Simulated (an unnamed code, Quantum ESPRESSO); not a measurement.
# Ga2Se2, 2 layers, AA' stacking: the dipole at a withheld member of a series

How the rows were computed: Quantum ESPRESSO 7.5, PBE, GBRV ultrasoft. Cell and atoms are relaxed without a field with a D3(BJ) correction and then held. Sawtooth field with dipole correction, 17 Å of vacuum in the starting cell, Fermi-Dirac smearing of 0.002 Ry; bands along a path at each field. The series steps the field along the normal.

| field along the normal | dipole (e Å) |
| --- | --- |
| 0 V/Å | 0.000 |
| 0.05 V/Å | 0.046 |
| 0.2 V/Å | 0.186 |
| 0.3 V/Å | 0.278 |
| 0.4 V/Å | 0.372 |

To predict: What is the dipole at 0.1 V/Å?

**Fit.** The rows at 0.05 V/Å and 0.2 V/Å give a slope of (0.186 − (0.046))/(0.2 − (0.05)) = 0.9333, so a straight line gives 0.093 e Å. A parabola through these and the row at 0 V/Å gives 0.092 e Å.

What the calculation gave: 0.093 e Å. The line misses by 0.000 and the parabola by −0.001 e Å. Both misses are under 5 % of the step from the nearer row.

**Limits.** Ions are held; semilocal gaps are too small; in strong fields empty levels can belong to the vacuum; one stacking. Members without a usable value, or on the other side of zero field or charge, are not listed.

Wall times in the study that this comes from, which may hold more runs than are used here (PBE, GaSe, 8 atoms), all on 4 MPI ranks of Intel Xeon Platinum 8488C (Sapphire Rapids), shared host:

| program | run | k-mesh | cutoff | runs | wall time |
| --- | --- | --- | --- | --- | --- |
| Quantum ESPRESSO's pw.x | SCF | 6×6×1 | 40 Ry | 11 | 73 s to 2.4 min each |
| Quantum ESPRESSO's pp.x | post-processing | – | – | 11 | 1.6 to 1.9 s each |
| Quantum ESPRESSO's pw.x | bands at fixed density | – | 40 Ry | 11 | 1.8 to 2 min each |

Each time is that of one step. Some steps read the files of earlier runs, which need not all be listed here.
